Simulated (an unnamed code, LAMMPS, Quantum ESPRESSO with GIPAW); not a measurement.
# What 43Ca, 11B and 17O NMR sees in a model borosilicate glass

The model is a borosilicate glass of 40 atoms, Si6B8CaO25, relaxed by DFT.

```xyz
40
Lattice="8.1495 0.1925 -0.7049 0.1925 7.8286 -0.6034 -0.7049 -0.6034 8.9427" Properties=species:S:1:pos:R:3 pbc="T T T"
Si    7.3548    4.1840   -0.1473
Si    5.8152    6.6060    6.1852
Si    6.6405   -0.0109    4.0862
Si    2.5184    3.0904    3.5130
Si    1.1489    4.8991    8.6845
Si    0.8221    3.9927    5.9011
B     3.5546    5.1872    1.9515
B     3.0709   -0.3577    6.7711
B     0.3596    7.7986   -0.3116
B     6.4165    3.6995    6.0056
B     0.9917    6.6298    5.1103
B     5.1457    2.3316    4.1209
B     5.9390    5.8605    1.6808
B     0.3838    1.8972    1.9174
Ca    3.7212    2.9473    6.8726
O     5.2734    3.2328    5.1491
O     6.1360    1.4844    3.7033
O     6.0659    3.0908    7.3554
O     2.6935    4.5218    2.7744
O     7.6914    3.2614    5.4773
O     0.0732   -0.1566    5.1949
O     5.9250    7.3019    4.7153
O     6.7239    6.8612    2.1527
O     6.2622    5.1857    0.5266
O     0.3976    5.3691    5.1435
O     3.1631    5.5854    0.6962
O     4.8099    5.4892    2.3770
O     0.6092    6.3174    8.1631
O     7.5047    2.9089    0.8401
O     3.9181    2.2624    3.4812
O     3.1303    0.9519    6.9177
O     0.6793    4.6642    0.4561
O     2.0499   -1.0984    6.1784
O     4.2631    6.5796    6.6103
O     7.3373    8.1462   -1.6689
O     2.0641    3.2876    5.0734
O     1.3309    2.2886    2.8095
O     1.6842    4.1487    7.3268
O     6.4112    5.1238    6.2018
O     0.5253    0.6384    1.4259
```

Atoms are numbered through the whole cell, in this order.

```
atom      surroundings         further  mean bond (Å)  bridge angle (°)
  B7              B[3]  next 1 B, 2 Si          1.366               137
  B8              B[3]  next 1 B, 1 Si          1.374               138
  B9              B[3]  next 1 B, 2 Si          1.364               134
 B10              B[4]  next 1 B, 3 Si          1.478               136
 B11              B[3]  next 1 B, 2 Si          1.368               136
 B12              B[3]  next 1 B, 2 Si          1.376               136
 B13              B[3]  next 1 B, 2 Si          1.370               138
 B14              B[3]  next 1 B, 2 Si          1.361               145
Ca15             Ca[5]               -          2.339                 -
 O16    bridging B-O-B       near 1 Ca          1.438               135
 O17   bridging B-O-Si               -          1.496               136
 O18   bridging B-O-Si       near 1 Ca          1.575               126
 O19   bridging B-O-Si               -          1.492               141
 O20   bridging B-O-Si               -          1.526               126
 O21   bridging B-O-Si               -          1.503               126
 O22  bridging Si-O-Si               -          1.623               150
 O23   bridging B-O-Si               -          1.499               139
 O24   bridging B-O-Si               -          1.502               144
 O25   bridging B-O-Si               -          1.511               132
 O26   bridging B-O-Si               -          1.498               139
 O27    bridging B-O-B               -          1.368               131
 O28   bridging B-O-Si               -          1.492               133
 O29   bridging B-O-Si               -          1.493               135
 O30   bridging B-O-Si               -          1.506               137
 O31  non-bridging B-O       near 1 Ca          1.319                 -
 O32  bridging Si-O-Si               -          1.617               155
 O33    bridging B-O-B               -          1.366               151
 O34   bridging B-O-Si               -          1.510               126
 O35   bridging B-O-Si               -          1.501               133
 O36  bridging Si-O-Si       near 1 Ca          1.644               138
 O37   bridging B-O-Si               -          1.477               162
 O38  bridging Si-O-Si       near 1 Ca          1.657               125
 O39   bridging B-O-Si               -          1.518               157
 O40    bridging B-O-B               -          1.362               137
```

Estimate the calculated NMR parameters of the sites listed (PBEsol; shieldings by GIPAW, field gradients by a separate PAW run).

σ_iso holds no macroscopic shape term. C_Q is for 43Ca, 11B and 17O.

| atom | σ_iso (ppm) | span (ppm) | C_Q (MHz) | η_Q |
| --- | --- | --- | --- | --- |
| B7 | 76.1 | 10.0 | 2.35 | 0.13 |
| B8 | 78.3 | 57.9 | 2.34 | 0.53 |
| B9 | 75.3 | 19.5 | 2.53 | 0.15 |
| B10 | 90.6 | 11.0 | -0.38 | 0.77 |
| B11 | 76.8 | 18.1 | 2.32 | 0.17 |
| B12 | 75.3 | 10.2 | 2.41 | 0.07 |
| B13 | 75.6 | 10.9 | 2.46 | 0.11 |
| B14 | 78.5 | 9.5 | 2.46 | 0.09 |
| Ca15 | 1087 | 178 | -4.38 | 0.60 |
| O16 | 135.8 | - | -5.85 | 0.40 |
| O17 | 191.0 | - | -6.58 | 0.73 |
| O18 | 162.4 | - | -5.54 | 0.65 |
| O19 | 186.1 | - | -6.35 | 0.72 |
| O20 | 192.5 | - | -6.41 | 0.24 |
| O21 | 172.3 | - | -5.53 | 0.25 |
| O22 | 206.7 | - | -6.01 | 0.15 |
| O23 | 173.7 | - | -6.00 | 0.37 |
| O24 | 184.3 | - | -6.38 | 0.53 |
| O25 | 163.0 | - | -5.85 | 0.40 |
| O26 | 185.4 | - | -5.94 | 0.38 |
| O27 | 144.9 | - | -5.97 | 0.27 |
| O28 | 173.2 | - | -5.80 | 0.79 |
| O29 | 185.2 | - | -6.14 | 0.80 |
| O30 | 178.0 | - | -6.10 | 0.27 |
| O31 | 64.9 | - | 4.30 | 0.34 |
| O32 | 206.1 | - | -6.08 | 0.03 |
| O33 | 162.7 | - | -6.64 | 0.86 |
| O34 | 177.8 | - | -5.37 | 0.80 |
| O35 | 169.0 | - | -5.61 | 0.49 |
| O36 | 190.7 | - | -5.32 | 0.53 |
| O37 | 186.0 | - | -6.82 | 0.55 |
| O38 | 178.5 | - | -4.48 | 0.88 |
| O39 | 187.2 | - | -6.99 | 0.19 |
| O40 | 156.6 | - | -6.12 | 0.99 |

Higher coordination shields B: the mean shift (read from the shieldings) drops by 14 ppm for each further neighbour, judged on single atoms in some classes. Planar BO3 has the far larger coupling (P_Q 2.4 against 0.4 MHz), which broadens its line and pulls it towards the narrow BO4 line, the more so the weaker the magnet. Non-bridging oxygens have smaller couplings than bridging ones (mean P_Q 4.4 against 6.3 MHz), as their bonds to the modifiers are more ionic. Over the 7 sites of class B[3], σ_iso rises with the mean bridging angle, by 0.32 ppm for each degree (correlation +0.78; few points, so a rough guide). The shares of structural units belong to this one small cell, cooled at 50 K/ps, and are not those of a real glass; strain and the lack of motion tend to raise C_Q of tetrahedral and modifier sites. In tests on four oxide crystals this set-up gave field gradients 4 to 9 % above those of a second PAW code at oxygen, and 6 % below at Al in corundum. Semilocal functionals place the empty d states of Ca too low, which deshields neighbouring O and F too much. The response used a single k-point, (¼, ¼, ¼). In tests on three oxide cells of about 25 atoms that left errors of 1 to 3.5 ppm on Si and Al, under 1 ppm on B, Li and H and 5 to 12 ppm on O (r.m.s., against a shifted 2×2×2 mesh); other nuclei were not tested. Spans missed by up to 10 ppm on Si and Al and by tens of ppm on O, so none are given for anions.

Wall times in the study that this comes from, which may hold more runs than are used here (PBEsol, CaSi6B8O25, 40 atoms), on shared hosts:

| program | run | k-mesh | cutoff | hardware | wall time |
| --- | --- | --- | --- | --- | --- |
| unnamed code | SCF and fields at the nuclei | 2×2×2 | 420 eV | 4 threads of Arm Neoverse V1 | 28 s |

Each time is that of one step. Some steps read the files of earlier runs, which need not all be listed here.

[Logs are printed without paths, hosts, clocks, repeated set-up lines and the standing remarks that a program may print on its own settings, such as how far it seeks lower states.]

[Hosts, paths, dates, database ids (printed as entryN), source tags and the programs' standing remarks are cut or masked in the printed files.]

[Where a shifted k mesh is named, it is that of the shielding runs; field gradients and relaxations by the unnamed code can have run on the unshifted mesh.]

[This study's Quantum ESPRESSO runs used a patched development version (8.0dev).]
